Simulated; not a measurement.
# Photoemission of amorphous Ta2O5, part 5 of 7

How wide do site differences make the core lines of amorphous Ta2O5? Spin–orbit coupling is left out of the bands throughout.

DFT, PBEsol, plane-wave PAW, scalar-relativistic; PAW set soft_1.

So far, gap on the k-mesh (eV): step 3 (dynamics at 3500 K) 1.04.

## 6. Relaxation

The quenched cell is relaxed to a local minimum.

The input, input.yaml:

```yaml
crystal:
  lattice:
    - [7.4148190106, 0.0, 0.0]
    - [0.0, 7.4148190106, 0.0]
    - [0.0, 0.0, 7.4148190106]
  atoms:
    - { symbol: Ta, position: [0.8307717481, 1.0178327083, 0.2890966125], spin: 0.6 }
    - { symbol: Ta, position: [0.3097133441, -0.0216286787, 0.3888161466], spin: -0.6 }
    - { symbol: Ta, position: [0.4397630217, 1.20659182, 0.7973587609], spin: 0.6 }
    - { symbol: Ta, position: [0.8143862731, 0.2751694109, -0.0254642404], spin: -0.6 }
    - { symbol: Ta, position: [0.2928436024, 0.5632580872, 0.6346995892], spin: 0.6 }
    - { symbol: Ta, position: [1.3768516773, 0.7446500423, -0.0258491914], spin: -0.6 }
    - { symbol: Ta, position: [0.5126118579, 0.3580438325, 0.2952344971], spin: 0.6 }
    - { symbol: Ta, position: [0.8921982057, 0.5382926646, 0.3091900143], spin: -0.6 }
    - { symbol: O, position: [0.5794492532, 1.0534106208, 0.365679069] }
    - { symbol: O, position: [0.71887487, 0.2467878639, -0.2546954519] }
    - { symbol: O, position: [0.923413925, 0.0574505612, 0.0560102811] }
    - { symbol: O, position: [0.8151276849, 1.2788466182, 0.2858291223] }
    - { symbol: O, position: [0.0438424275, 0.9987594302, 0.4206023321] }
    - { symbol: O, position: [0.4427154746, 0.547684268, 0.1458212437] }
    - { symbol: O, position: [0.3869314461, 0.7397792986, 0.473669886] }
    - { symbol: O, position: [0.1785145455, 0.7150247147, 0.8276696003] }
    - { symbol: O, position: [1.0634700005, 0.541741839, 0.489262905] }
    - { symbol: O, position: [0.680231306, 0.526169339, 0.4386061445] }
    - { symbol: O, position: [0.2385107271, 0.3500078226, -0.1734154736] }
    - { symbol: O, position: [0.2992727535, 0.2238079264, 0.2867840727] }
    - { symbol: O, position: [0.3301657205, 1.0459279446, 0.6377832837] }
    - { symbol: O, position: [0.943576241, 0.4753685699, 0.0564051622] }
    - { symbol: O, position: [0.2573150091, 0.8574239321, 0.1744607109] }
    - { symbol: O, position: [0.4810997675, 0.977536252, -0.0739460715] }
    - { symbol: O, position: [0.4960812611, 0.6103888755, 0.782905841] }
    - { symbol: O, position: [0.5733063397, 0.2642605784, 0.0497845698] }
    - { symbol: O, position: [0.8013134822, 0.7694136544, 0.2416099702] }
    - { symbol: O, position: [0.4384937275, 0.3612802191, 0.5664679911] }
magnetization:
  spin_polarized: true
kpoints:
  mp_grid: { grid: [2, 2, 2] }
scf:
  occupations: { method: fermi_dirac, width: 0.03 }
  n_extra_bands: 22
hamiltonian:
  xc: pbesol
  pseudopotentials: { kind: paw, paw: { folder: soft_1 }, xc_functional: pbe }
output:
  forces: true
relax:
  f_tol: 0.05
  max_steps: 60
```

Started as:

```bash
$ dft run input.yaml --threads 8 --pin off --max-ram 23552MiB --backend cpu --events-out ev --progress --plain --runs-dir out
```

Numbers of over 12 decimals in the logs are rounded to 6 here.

Log:

```text
[...]
Crystal: 28 atoms, lattice volume = 407.663 Å³
Basis set: ecut = 420 eV, 8025 PW (Γ), exchange–correlation on 100×100×100 points (8 copies of the dense FFT grid, shifted against one another)
Bands: 134, of which v1, the nominal top of the filled ones, is band 112 counted from 1 (111 counted from 0)
Symmetry: 1 space group operations
[...]
k-points: 8
[...]
Starting moments: Σ|m| = 4.8 μB on 8 of 28 sites
[...]
SCF iter   1: F=—  HF=-89702.498207 eV  |F-HF|=—  |Δ(HF+E_count)|=         —  Δρ=3.21e-2 (↑3.21e-2 ↓3.19e-2)  dr2=1.59e1  dr2_m=2.59e-1  M=0.000 μB ∫|m|=1.243 μB  β_m=0.30  ethr=3.10e-3  ⟨swp⟩=6.0  Hψ=7337  notcnv=0  defer=39
[...]
SCF iter  11: F=-89698.407117 eV  HF=-89698.407112 eV  |F-HF|=4.04e-6  |Δ(HF+E_count)|=   2.54e-5  Δρ=1.63e-5 (↑1.63e-5 ↓1.61e-5)  dr2=6.34e-6  dr2_m=2.93e-8  M=0.000 μB ∫|m|=0.000 μB  ethr=2.79e-8  ⟨swp⟩=2.0  Hψ=6663  notcnv=0
[...]
SCF 1 converged in 11 iterations: F = -89698.407117 eV  dr2 = 6.34e-6
[...]
relax step   1: F+E_penalty+E_count = -89698.40711650 eV  Δ(F+E_penalty+E_count) = +0.000e0 eV  max|allowed force component| = 2.298e0 eV/Å  Δτ_max = 0.0000 Å  (11 SCF iters, dr2 threshold 6.25e-5 eV, accepted)
[...]
SCF iter   8: F=-89699.422856 eV  HF=-89699.422865 eV  |F-HF|=9.08e-6  |Δ(HF+E_count)|=   4.25e-5  Δρ=2.95e-5 (↑2.95e-5 ↓2.95e-5)  dr2=2.00e-5  dr2_m=6.77e-10  M=0.000 μB ∫|m|=0.000 μB  ethr=3.32e-8  ⟨swp⟩=2.0  Hψ=6146  notcnv=0
[...]
SCF 2 converged in 8 iterations: F = -89699.422856 eV  dr2 = 2.00e-5
relax step   2: F+E_penalty+E_count = -89699.42285626 eV  Δ(F+E_penalty+E_count) = -1.016e0 eV  max|allowed force component| = 8.667e-1 eV/Å  Δτ_max = 0.1945 Å  (8 SCF iters, dr2 threshold 1.00e-4 eV, accepted)
SCF iter   1: F=—  HF=-89699.603658 eV  |F-HF|=—  |Δ(HF+E_count)|=         —  Δρ=2.70e-3 (↑2.63e-3 ↓2.70e-3)  dr2=4.99e-2  dr2_m=1.72e-3  M=0.000 μB ∫|m|=0.022 μB  β_m=0.65  ethr=2.68e-4  ⟨swp⟩=4.0  Hψ=4416  notcnv=0  defer=256
[...]
SCF iter   6: F=-89699.596197 eV  HF=-89699.596199 eV  |F-HF|=2.35e-6  |Δ(HF+E_count)|=   6.64e-6  Δρ=2.66e-5 (↑2.64e-5 ↓2.66e-5)  dr2=1.93e-5  dr2_m=2.31e-8  M=0.000 μB ∫|m|=0.000 μB  ethr=2.10e-8  ⟨swp⟩=2.0  Hψ=6733  notcnv=0
[...]
SCF 3 converged in 6 iterations: F = -89699.596197 eV  dr2 = 1.93e-5
relax step   3: F+E_penalty+E_count = -89699.59619701 eV  Δ(F+E_penalty+E_count) = -1.733e-1 eV  max|allowed force component| = 4.863e-1 eV/Å  Δτ_max = 0.0654 Å  (6 SCF iters, dr2 threshold 4.70e-5 eV, accepted)
[...]
relax step   4: F+E_penalty+E_count = -89699.72093711 eV  Δ(F+E_penalty+E_count) = -1.247e-1 eV  max|allowed force component| = 3.169e-1 eV/Å  Δτ_max = 0.2000 Å  (8 SCF iters, dr2 threshold 3.36e-5 eV, accepted)
[...]
relax step   5: F+E_penalty+E_count = -89699.75300055 eV  Δ(F+E_penalty+E_count) = -3.206e-2 eV  max|allowed force component| = 9.580e-2 eV/Å  Δτ_max = 0.0505 Å  (6 SCF iters, dr2 threshold 3.16e-5 eV, accepted)
[...]
relax step   6: F+E_penalty+E_count = -89699.75500887 eV  Δ(F+E_penalty+E_count) = -2.008e-3 eV  max|allowed force component| = 5.756e-2 eV/Å  Δτ_max = 0.0265 Å  (10 SCF iters, accepted)
SCF iter   1: F=—  HF=-89699.757967 eV  |F-HF|=—  |Δ(HF+E_count)|=         —  Δρ=5.17e-4 (↑4.90e-4 ↓5.17e-4)  dr2=2.21e-3  dr2_m=4.67e-5  M=0.000 μB ∫|m|=0.004 μB  β_m=0.65  ethr=9.90e-6  ⟨swp⟩=2.0  Hψ=3990  notcnv=0  defer=248
[...]
SCF iter   8: F=-89699.756283 eV  HF=-89699.756283 eV  |F-HF|=6.10e-8  |Δ(HF+E_count)|=   7.73e-8  Δρ=2.19e-6 (↑2.19e-6 ↓2.19e-6)  dr2=9.97e-8  dr2_m=9.39e-13  M=0.000 μB ∫|m|=0.000 μB  ethr=4.46e-11  ⟨swp⟩=2.0  Hψ=7150  notcnv=0
[...]
SCF 7 converged in 8 iterations: F = -89699.756283 eV  dr2 = 9.97e-8
relax step   7: F+E_penalty+E_count = -89699.75628273 eV  Δ(F+E_penalty+E_count) = -1.274e-3 eV  max|allowed force component| = 2.451e-2 eV/Å  Δτ_max = 0.0196 Å  (8 SCF iters, accepted)
SCF converged after 8 iterations
Magnetization: 0.0000 μB (112.0000 up, 112.0000 down)
Absolute magnetization: 0.0000 μB (∫|ρ↑−ρ↓|, with the PAW one-centre terms)
[...]
Per-site moments (μB) at R_I (Å): [(3.3835218279993214e-9, 0.758468), (3.821005324967273e-9, 0.786096), (5.017710923322427e-9, 0.757341), (-9.637453871706693e-10, 0.771457), (-3.66525105115736e-10, 0.759060), (-3.7628728632541726e-9, 0.769451), (-4.339608704518214e-9, 0.759446), (-1.5176414355413947e-9, 0.758693), (9.036825766815609e-9, 0.798774), (5.747851927750146e-9, 0.772045), (-1.617320046531472e-8, 0.771457), ( [...]
Free energy (F): -89699.756283 eV
[...]
Internal energy: -89699.756283 eV  (E = F + TS)
E sigma→0 (E₀):  -89699.756283 eV
Fermi energy:    7.718657 eV
[...]
--- Forces (eV/Å), atoms counted from 1 ---
  atom   1  Ta    -0.00596872    -0.00412983     0.00023112
  atom   2  Ta     0.00296614    -0.01309474     0.00046627
  atom   3  Ta     0.00672356    -0.01069978    -0.01329897
  atom   4  Ta     0.01285084     0.00682372    -0.00798144
  atom   5  Ta    -0.01067852     0.00914510    -0.02450995
  atom   6  Ta    -0.01232718     0.01954097     0.00072605
  atom   7  Ta    -0.00030246    -0.01779049     0.01486205
  atom   8  Ta     0.01911211    -0.00040705     0.01289670
  atom   9  O     -0.00701497    -0.00189531     0.00044116
  atom  10  O     -0.00501743    -0.00671418     0.00136401
  atom  11  O     -0.00540109     0.00600196    -0.00378083
  atom  12  O      0.00759311    -0.00469563    -0.00853061
  atom  13  O      0.00336747     0.00167119     0.00248456
  atom  14  O     -0.00864986     0.01240090    -0.00091888
  atom  15  O      0.00308797     0.01229074     0.00122928
  atom  16  O      0.00370319     0.00001299     0.01626566
  atom  17  O     -0.00355324     0.00562377     0.00279705
  atom  18  O     -0.00160495    -0.00188547    -0.00193523
  atom  19  O     -0.01458129     0.00650203     0.00151223
  atom  20  O     -0.00584917    -0.00637344     0.00008940
  atom  21  O      0.00316099     0.00065294    -0.00487921
  atom  22  O     -0.00497398    -0.00789300    -0.00183653
  atom  23  O      0.00652602     0.01098738     0.01265148
  atom  24  O     -0.00365368    -0.00728949    -0.00285867
  atom  25  O      0.01480913    -0.00771670     0.00155640
  atom  26  O     -0.00167836     0.00173898     0.00437408
  atom  27  O      0.00609448     0.01173854    -0.00164247
  atom  28  O      0.00116080    -0.01453109    -0.00179413
  max |Σ_I F_I| component: 9.91e-5 eV/Å
--- Relaxed structure (7 steps of the walk, 7 accepted, 0 SCFs on fresh bases) ---
  F+E_penalty+E_count = -89699.75628273 eV   max|allowed force component| = 2.451e-2 eV/Å
  atoms:
    - { symbol: Ta, position: [0.828447, 1.003231, 0.281219] }
    - { symbol: Ta, position: [0.294803, -0.011920, 0.390481] }
    - { symbol: Ta, position: [0.446835, 1.201197, 0.785782] }
    - { symbol: Ta, position: [0.821754, 0.276467, -0.037942] }
    - { symbol: Ta, position: [0.299664, 0.571490, 0.650335] }
    - { symbol: Ta, position: [1.367601, 0.752476, -0.00769638] }
    - { symbol: Ta, position: [0.522857, 0.360617, 0.293977] }
    - { symbol: Ta, position: [0.913818, 0.527084, 0.306349] }
    - { symbol: O, position: [0.580029, 1.036288, 0.354686] }
    - { symbol: O, position: [0.717646, 0.236598, -0.264406] }
    - { symbol: O, position: [0.904219, 0.049392, 0.034542] }
    - { symbol: O, position: [0.801144, 1.280423, 0.257798] }
    - { symbol: O, position: [0.023894, 1.018633, 0.433063] }
    - { symbol: O, position: [0.440105, 0.563663, 0.177462] }
    - { symbol: O, position: [0.371271, 0.750241, 0.493780] }
    - { symbol: O, position: [0.175816, 0.717629, 0.833273] }
    - { symbol: O, position: [1.085439, 0.520550, 0.488182] }
    - { symbol: O, position: [0.698009, 0.522989, 0.428576] }
    - { symbol: O, position: [0.257012, 0.351487, -0.162346] }
    - { symbol: O, position: [0.302676, 0.220205, 0.274118] }
    - { symbol: O, position: [0.308469, 1.050197, 0.639498] }
    - { symbol: O, position: [0.956026, 0.477413, 0.044542] }
    - { symbol: O, position: [0.220988, 0.842035, 0.192103] }
    - { symbol: O, position: [0.467699, 0.977958, -0.060880] }
    - { symbol: O, position: [0.502419, 0.615752, 0.818966] }
    - { symbol: O, position: [0.574338, 0.287151, 0.029568] }
    - { symbol: O, position: [0.838395, 0.759499, 0.231855] }
    - { symbol: O, position: [0.439470, 0.364534, 0.553492] }
```

Wall time 63 s (8 threads of Arm Neoverse V1, shared host); peak memory 2.3 GiB; 8 min of CPU time.

Relaxation path:

```
step  energy less that of the first step (eV)  largest force component (eV/Å)
   1                                   0.0000                          2.2984
   2                                  -1.0157                          0.8667
   3                                  -1.1891                          0.4863
   4                                  -1.3138                          0.3169
   5                                  -1.3459                          0.0958
   6                                  -1.3479                          0.0576
   7                                  -1.3492                          0.0245
```

The atoms that moved most (Å):

```csv
atom,dx,dy,dz,length
O23,-0.269,-0.114,0.131,0.320
O27,0.275,-0.074,-0.072,0.294
O25,0.047,0.040,0.267,0.274
O14,-0.019,0.118,0.235,0.264
O12,-0.104,0.012,-0.208,0.233
O13,-0.148,0.147,0.092,0.228
O26,0.008,0.170,-0.150,0.227
O17,0.163,-0.157,-0.008,0.226
```

Numbers from this step:

| Item | Value |
| --- | --- |
| free energy | -89699.7563 eV |
| Fermi energy | 7.719 eV |
| gap by band count | 3.217 eV |

The relaxation ends 48 meV an atom lower, with a largest force component of 0.025 eV/Å.

## 7. Valence states

The base run gives the projected DOS, from which the spectra are built.

The input, input.yaml:

```yaml
crystal:
  lattice:
    - [7.4148190106, 0.0, 0.0]
    - [0.0, 7.4148190106, 0.0]
    - [0.0, 0.0, 7.4148190106]
  atoms:
    - { symbol: Ta, position: [0.8284474964, 1.0032310135, 0.2812186214], spin: 0.6 }
    - { symbol: Ta, position: [0.2948034614, -0.0119195964, 0.3904814751], spin: -0.6 }
    - { symbol: Ta, position: [0.4468349621, 1.2011969701, 0.7857815774], spin: 0.6 }
    - { symbol: Ta, position: [0.8217543902, 0.2764670109, -0.0379415823], spin: -0.6 }
    - { symbol: Ta, position: [0.2996636767, 0.5714896785, 0.6503351781], spin: 0.6 }
    - { symbol: Ta, position: [1.3676011218, 0.7524761213, -0.0076963835], spin: -0.6 }
    - { symbol: Ta, position: [0.5228571789, 0.3606167144, 0.2939773893], spin: 0.6 }
    - { symbol: Ta, position: [0.9138182313, 0.5270838266, 0.3063492534], spin: -0.6 }
    - { symbol: O, position: [0.580028639, 1.0362882019, 0.3546864958] }
    - { symbol: O, position: [0.717646237, 0.2365981194, -0.2644062089] }
    - { symbol: O, position: [0.9042192049, 0.0493924376, 0.0345421678] }
    - { symbol: O, position: [0.8011442846, 1.2804229155, 0.2577980123] }
    - { symbol: O, position: [0.0238936026, 1.0186333225, 0.4330627692] }
    - { symbol: O, position: [0.4401048755, 0.5636633868, 0.1774620385] }
    - { symbol: O, position: [0.3712706351, 0.7502410561, 0.4937802565] }
    - { symbol: O, position: [0.1758156722, 0.7176292259, 0.8332729848] }
    - { symbol: O, position: [1.0854391129, 0.5205504875, 0.4881823021] }
    - { symbol: O, position: [0.6980094518, 0.5229887204, 0.428575805] }
    - { symbol: O, position: [0.2570123057, 0.3514868232, -0.162345909] }
    - { symbol: O, position: [0.3026763125, 0.2202050461, 0.2741176715] }
    - { symbol: O, position: [0.3084689055, 1.0501968112, 0.6394979534] }
    - { symbol: O, position: [0.9560257905, 0.4774132501, 0.0445424493] }
    - { symbol: O, position: [0.2209882333, 0.8420349208, 0.1921030528] }
    - { symbol: O, position: [0.4676993291, 0.9779578333, -0.0608804391] }
    - { symbol: O, position: [0.5024192799, 0.6157517399, 0.8189658291] }
    - { symbol: O, position: [0.5743384845, 0.287150654, 0.0295676153] }
    - { symbol: O, position: [0.8383945749, 0.7594990425, 0.2318554561] }
    - { symbol: O, position: [0.4394702425, 0.3645344823, 0.5534915459] }
magnetization:
  spin_polarized: true
kpoints:
  mp_grid: { grid: [2, 2, 2] }
scf:
  occupations: { method: fermi_dirac, width: 0.03 }
  n_extra_bands: 22
hamiltonian:
  xc: pbesol
  pseudopotentials: { kind: paw, paw: { folder: soft_1 }, xc_functional: pbe }
output:
  forces: true
  stress: true
  dos:
    projected:
      site_lists:
        Ta: [0, 1, 2, 3, 4, 5, 6, 7]
        O: [8, 9, 10, 11, 12, 13, 14, 15, 16, 17, 18, 19, 20, 21, 22, 23, 24, 25, 26, 27]
    de: 0.05
    e_range: [-30, 12]
    method: { smearing: { sigma: 0.15, scheme: gaussian } }
  write_density: true
  write_potential: true
  elf: true
  volumetric_format: npy
```

Log:

```text
[...]
Crystal: 28 atoms, lattice volume = 407.663 Å³
Basis set: ecut = 420 eV, 8025 PW (Γ), exchange–correlation on 100×100×100 points (8 copies of the dense FFT grid, shifted against one another)
Bands: 134, of which v1, the nominal top of the filled ones, is band 112 counted from 1 (111 counted from 0)
Symmetry: 1 space group operations
[...]
k-points: 8
[...]
Starting moments: Σ|m| = 4.8 μB on 8 of 28 sites
[...]
SCF iter   1: F=—  HF=-89704.617635 eV  |F-HF|=—  |Δ(HF+E_count)|=         —  Δρ=3.19e-2 (↑3.19e-2 ↓3.18e-2)  dr2=1.52e1  dr2_m=3.47e-1  M=0.000 μB ∫|m|=0.541 μB  β_m=0.30  ethr=3.10e-3  ⟨swp⟩=6.0  Hψ=7355  notcnv=0  defer=11
[...]
SCF iter  14: F=-89699.756283 eV  HF=-89699.756283 eV  |F-HF|=9.05e-9  |Δ(HF+E_count)|=   2.45e-7  Δρ=1.74e-6 (↑1.74e-6 ↓1.74e-6)  dr2=5.04e-8  dr2_m=2.72e-11  M=0.000 μB ∫|m|=0.000 μB  ethr=4.46e-11  ⟨swp⟩=15.3  Hψ=16684  notcnv=0
SCF 1 converged in 14 iterations: F = -89699.756283 eV  dr2 = 5.04e-8
[...]
WARN: The input density's exchange-correlation potential varies sharply where the density is thin. Do not read a vacuum level from v_tot or v_xc, or from such a field of the output density. On a cell that repeats whose density bears no net charge and no dipole along the vacuum's axis use v_es (v_loc + v_h of the components); under efield.dipole_correction with no amplitude use v_es + v_field, which holds any external [...]
SCF converged after 14 iterations
Magnetization: 0.0000 μB (112.0000 up, 112.0000 down)
Absolute magnetization: 0.0000 μB (∫|ρ↑−ρ↓|, with the PAW one-centre terms)
[...]
Per-site moments (μB) at R_I (Å): [(-2.2664679970909344e-7, 0.758468), (2.2485442660318597e-7, 0.786096), (-1.8399252184604537e-7, 0.757341), (1.7866665020739112e-7, 0.771457), (-2.0393862915506557e-7, 0.759060), (1.923588236739308e-7, 0.769451), (-2.3059484391313328e-7, 0.759446), (1.712922202599807e-7, 0.758693), (8.038685331649517e-8, 0.798774), (1.3443610302329229e-8, 0.772045), (4.304140540189193e-9, 0.771457),  [...]
Free energy (F): -89699.756283 eV
[...]
Internal energy: -89699.756283 eV  (E = F + TS)
E sigma→0 (E₀):  -89699.756283 eV
Fermi energy:    7.718646 eV
[...]
--- Forces (eV/Å), atoms counted from 1 ---
  atom   1  Ta    -0.00599514    -0.00418678     0.00029496
  atom   2  Ta     0.00300949    -0.01312617     0.00050841
  atom   3  Ta     0.00675483    -0.01071607    -0.01331511
  atom   4  Ta     0.01289303     0.00681970    -0.00805495
  atom   5  Ta    -0.01068269     0.00917299    -0.02456540
  atom   6  Ta    -0.01223180     0.01958123     0.00065947
  atom   7  Ta    -0.00031755    -0.01771708     0.01490165
  atom   8  Ta     0.01909290    -0.00032032     0.01293791
  atom   9  O     -0.00709063    -0.00187762     0.00045721
  atom  10  O     -0.00495764    -0.00672211     0.00137957
  atom  11  O     -0.00537963     0.00605554    -0.00384073
  atom  12  O      0.00755230    -0.00469162    -0.00854196
  atom  13  O      0.00346711     0.00166717     0.00249794
  atom  14  O     -0.00860989     0.01226823    -0.00083617
  atom  15  O      0.00309519     0.01235282     0.00118648
  atom  16  O      0.00373169     0.00002537     0.01629839
  atom  17  O     -0.00349787     0.00560931     0.00284484
  atom  18  O     -0.00170744    -0.00193347    -0.00195561
  atom  19  O     -0.01464108     0.00651571     0.00151803
  atom  20  O     -0.00580174    -0.00633512     0.00007769
  atom  21  O      0.00311454     0.00061806    -0.00491179
  atom  22  O     -0.00498954    -0.00794524    -0.00188568
  atom  23  O      0.00652764     0.01100796     0.01267520
  atom  24  O     -0.00365920    -0.00731209    -0.00285659
  atom  25  O      0.01480818    -0.00772243     0.00156508
  atom  26  O     -0.00164745     0.00174760     0.00439312
  atom  27  O      0.00609539     0.01168733    -0.00164766
  atom  28  O      0.00118880    -0.01454135    -0.00185475
  max |Σ_I F_I| component: 1.22e-4 eV/Å
--- Stress (GPa, compression-positive) ---
       -1.695919       0.428961      -1.463145
        0.428961       4.276647       2.637725
       -1.463145       2.637725       2.241494
  P = ⅓ Tr σ = 1.6074 GPa (16.074 kbar)
--- Band table (eV; the first three rows and the last of 16) ---
  k-point 0 ↑: bands = [... 108 lower, 5.6168, 5.7542, 5.8142, 5.9572, 9.3802, 9.6365, 9.6459, 9.7896, ... 18 higher]
  k-point 1 ↑: bands = [... 108 lower, 5.5997, 5.8010, 5.8637, 5.8899, 9.3657, 9.5130, 9.7218, 9.8106, ... 18 higher]
  k-point 2 ↑: bands = [... 108 lower, 5.4606, 5.6567, 5.7797, 6.1103, 9.5020, 9.5347, 9.7885, 9.9254, ... 18 higher]
  k-point 7 ↓: bands = [... 108 lower, 5.5093, 5.5577, 5.6802, 6.0017, 9.5286, 9.5442, 9.6364, 9.8987, ... 18 higher]
```

It took 53 s on 8 threads; peak memory 2.5 GiB; 6.7 min of CPU time.

This step gave:

| Property | Result |
| --- | --- |
| pressure | 1.607 GPa |
| gap on the k-mesh | 3.217 eV |
| zero of energy | valence-band maximum |
| share of occupied states in no projected shell | 0.0066 of the occupied states in the window |

(Part 5 of 7 ends here.)

[Logs are printed without paths, hosts, clocks, repeated set-up lines and the standing remarks that a program may print on its own settings, such as how far it seeks lower states.]

[Hosts, paths, dates, database ids (printed as entryN), source tags and the programs' standing remarks are cut or masked in the printed files.]

[Maps of the electrostatic potential energy from the program leave out the sawtooth potential of an applied field or a dipole correction, so their vacuum need not be flat; work functions include it.]
